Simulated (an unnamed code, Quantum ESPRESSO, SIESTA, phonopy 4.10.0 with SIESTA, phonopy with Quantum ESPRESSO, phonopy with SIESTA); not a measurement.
# RbH3Pb (Pm-3m): what a setting does to phonons from forces, part 2 of 2

Which setting is enough for the force constants of RbH3Pb (Pm-3m)?

Quantum ESPRESSO 7.5; DFT LDA, scalar-relativistic, plane waves, JTH PAW pseudopotentials (first level; the others are named where they enter).

So far, highest optical zone-centre mode (no LO-TO term) (cm⁻¹): step 5 (force constants by phonopy, Quantum ESPRESSO LDA (own cell)) 379; step 7 (force constants by phonopy, cutoff 600 Ry) 467; step 10 (from forces to phonons, cutoff 80 Ry) 497; step 13 (from forces to phonons, cutoff 150 Ry) 469; step 16 (from forces to phonons, cutoff 250 Ry) 468.

The structure was built from a prototype and need not be the compound's stable phase.

**17. The two compared: Quantum ESPRESSO LDA JTH PAW 40 (own cell) and SIESTA LDA TZP, grid 250 Ry (continued)**

Optical modes, paired by symmetry label. Frequencies side by side, by row:

```csv
q (reciprocal lattice),mode,Quantum ESPRESSO LDA JTH PAW 40 (own cell) (cm⁻¹),"SIESTA LDA TZP, grid 250 Ry (cm⁻¹)"
0 0 0,1,-1219,-949.1
0 0 0,2,-1219,-949.1
0 0 0,3,-1219,-949.1
0 0 0,4,-229.1,377.9
0 0 0,5,-229.1,377.9
0 0 0,6,-229.1,377.9
0 0 0,10,62.73,78.25
0 0 0,11,62.73,78.25
0 0 0,12,62.73,78.25
0 0 0,13,378.9,467.8
0 0 0,14,378.9,467.8
0 0 0,15,378.9,467.8
```

The largest difference on the solved modes is 607.0 cm⁻¹, 50 % of the first level's largest frequency in size, on a mode that goes from 229i to 378 cm⁻¹.

**18. Forces on displaced atoms, cutoff 400 Ry**

Input file forces.py:

```python
import os
import numpy as np
from ase.io import read, write
from ase.units import Rydberg
from ase.calculators.siesta import Siesta
from ase.calculators.siesta.parameters import Species
from glob import glob

def calculator(label):
    return Siesta(label='siesta', directory=label, command='mpirun -n 2 siesta < PREFIX.fdf > PREFIX.out', xc='PW92', basis_set='TZP',
                  energy_shift=0.005 * Rydberg, mesh_cutoff=400 * Rydberg, spin='non-polarized', pseudo_path=os.path.abspath('pseudo'), symlink_pseudos=True,
                  species=[Species(symbol=e, basis_set='TZP', pseudopotential=e + '.psml') for e in ['Rb', 'Pb', 'H']],
                  fdf_arguments={'kgrid.MonkhorstPack': ['6 0 0 0.0', '0 6 0 0.0', '0 0 6 0.0'], 'SCF.DM.Tolerance': 1e-6, 'MaxSCFIterations': 200, 'SCF.MustConverge': True,
                                 'ElectronicTemperature': '0.01 eV', 'SCF.Mixer.Weight': 0.2, 'SCF.Mixer.History': 8, 'Diag.ParallelOverK': True})

forces = []
for name in sorted(glob('POSCAR-*')):
    atoms = read(name, format='vasp')
    atoms.calc = calculator(name.replace('POSCAR', 'disp'))
    forces.append(atoms.get_forces())
    print(name, 'energy', round(atoms.get_potential_energy(), 6), 'eV  largest force', round(float(abs(forces[-1]).max()), 5), 'eV/A', flush=True)
np.save('forces.npy', np.array(forces))
```

Input file POSCAR:

```
Rb Pb H 
 1.0000000000000000
     4.4524518000000022    0.0000000000000000    0.0000000000000000
     0.0000000000000000    4.4524518000000022    0.0000000000000000
     0.0000000000000000    0.0000000000000000    4.4524518000000022
 Rb  Pb  H  
   1   1   3
Direct
  0.0000000000000000  0.0000000000000000  0.0000000000000000
  0.5000000000000000  0.5000000000000000  0.5000000000000000
  0.5000000000000000  0.5000000000000000  0.0000000000000000
  0.5000000000000000  0.0000000000000000  0.5000000000000000
  0.0000000000000000  0.5000000000000000  0.5000000000000000
```

Input file displace.py:

```python
import phonopy
from phonopy.interface.calculator import read_crystal_structure, write_supercells_with_displacements

cell, info = read_crystal_structure('POSCAR', interface_mode='vasp')
ph = phonopy.Phonopy(cell, supercell_matrix=[1, 1, 1], primitive_matrix='P')
ph.generate_displacements(distance=0.02)
write_supercells_with_displacements('vasp', ph.supercell, ph.supercells_with_displacements)
ph.save('phonopy_disp.yaml')
print(len(ph.supercells_with_displacements), 'displaced supercells of', len(ph.supercell), 'atoms')
```

On the command line:

```sh
python displace.py
python forces.py
```

The largest force components lie between 0.028 and 0.045 eV/Å.

**19. Force constants by phonopy, cutoff 400 Ry**

Input file phonons.py:

```python
import numpy as np
import phonopy

ph = phonopy.load('phonopy_disp.yaml', produce_fc=False, is_nac=False)
f = np.load('forces.npy')
ph.forces = f - f.mean(axis=1, keepdims=True)
ph.produce_force_constants()
ph.symmetrize_force_constants()
ph.run_qpoints([[0, 0, 0]])
print('THz', np.round(ph.qpoints.frequencies[0], 3))
ph.set_irreps([0, 0, 0], degeneracy_tolerance=0.05)
ph.show_irreps()
```

On the command line:

```sh
python phonons.py
```

The highest optical mode goes from 379 cm⁻¹ in the first run to 468 cm⁻¹ in the same cell.

**20. The two compared: Quantum ESPRESSO LDA JTH PAW 40 (own cell) and SIESTA LDA TZP, grid 400 Ry**

Numbers from this step:

```
root-mean-square difference : 335.1 cm⁻¹
largest difference          : 604.6 cm⁻¹
```

Optical modes, paired by symmetry label. Frequencies side by side, by row:

```csv
q (reciprocal lattice),mode,Quantum ESPRESSO LDA JTH PAW 40 (own cell) (cm⁻¹),"SIESTA LDA TZP, grid 400 Ry (cm⁻¹)"
0 0 0,1,-1219,-944.9
0 0 0,2,-1219,-944.9
0 0 0,3,-1219,-944.9
0 0 0,4,-229.1,375.5
0 0 0,5,-229.1,375.5
0 0 0,6,-229.1,375.5
0 0 0,10,62.73,78.16
0 0 0,11,62.73,78.16
0 0 0,12,62.73,78.16
0 0 0,13,378.9,467.9
0 0 0,14,378.9,467.9
0 0 0,15,378.9,467.9
```

The largest difference on the solved modes is 604.6 cm⁻¹, 50 % of the first level's largest frequency in size, on a mode that goes from 229i to 376 cm⁻¹.

**21. The ladder**

Results are set side by side.

Optical modes at the zone centre, no LO-TO term. Levels:

```csv
level,volume (Å³/atom),highest (cm⁻¹),median (cm⁻¹),lowest optical (cm⁻¹),imaginary modes
Quantum ESPRESSO LDA JTH PAW 40 (own cell),17.65,378.9,-83.2,-1219,6
"SIESTA LDA TZP, grid 600 Ry",17.65,466.9,226.6,-942.8,3
"SIESTA LDA TZP, grid 80 Ry",17.65,497,265.3,-880.4,3
"SIESTA LDA TZP, grid 150 Ry",17.65,469.3,231.4,-926.9,3
"SIESTA LDA TZP, grid 250 Ry",17.65,467.8,228.1,-949.1,3
"SIESTA LDA TZP, grid 400 Ry",17.65,467.9,226.8,-944.9,3
```

The highest mode spans 378.9 to 497.0 cm⁻¹ over the rows.

**22. Outcome**

| Property | Result |
| --- | --- |
| space group after relaxation | Pm-3m |
| highest and lowest optical mode, Quantum ESPRESSO LDA JTH PAW 40 (own cell) | 379 and -1219 cm⁻¹ |
| highest and lowest optical mode, SIESTA LDA TZP, grid 600 Ry | 467 and -943 cm⁻¹ |
| highest and lowest optical mode, SIESTA LDA TZP, grid 80 Ry | 497 and -880 cm⁻¹ |
| highest and lowest optical mode, SIESTA LDA TZP, grid 150 Ry | 469 and -927 cm⁻¹ |
| highest and lowest optical mode, SIESTA LDA TZP, grid 250 Ry | 468 and -949 cm⁻¹ |
| highest and lowest optical mode, SIESTA LDA TZP, grid 400 Ry | 468 and -945 cm⁻¹ |
| highest optical zone-centre mode (no LO-TO term) (first level) | 378.9 cm⁻¹ |

Beside grid 600 Ry, grid 250 Ry and grid 400 Ry hold all modes within the tolerance of 12 cm⁻¹, while grid 80 Ry moves one by 76.4 cm⁻¹. Against the plane-wave reference grid 600 Ry misses by 28 % of its largest frequency in size (root mean square), an offset that the series doesn't resolve (program, basis, potentials). With Quantum ESPRESSO LDA the optical modes of RbH3Pb at the zone centre run from 1219i to 379 cm⁻¹, so the structure is a saddle point at this level. Without the LO-TO term the highest polar mode is the transverse one. Every level has imaginary modes at the zone centre, so this structure is a saddle point. All members share one cell. These are harmonic frequencies at zero temperature: anharmonic shifts and linewidths and thermal expansion are left out. Spin-orbit coupling is left out, which can matter for the heavy elements here. The unnamed code's run uses PAW files made for PBE under another functional. The structure is a hypothetical one, built on a prototype.

[Host names and launcher messages were left out of these logs when they were recorded.]

[Logs are printed without paths, hosts, clocks, repeated set-up lines and the standing remarks that a program may print on its own settings, such as how far it seeks lower states.]

[Hosts, paths, dates, database ids (printed as entryN), source tags and the programs' standing remarks are cut or masked in the printed files.]
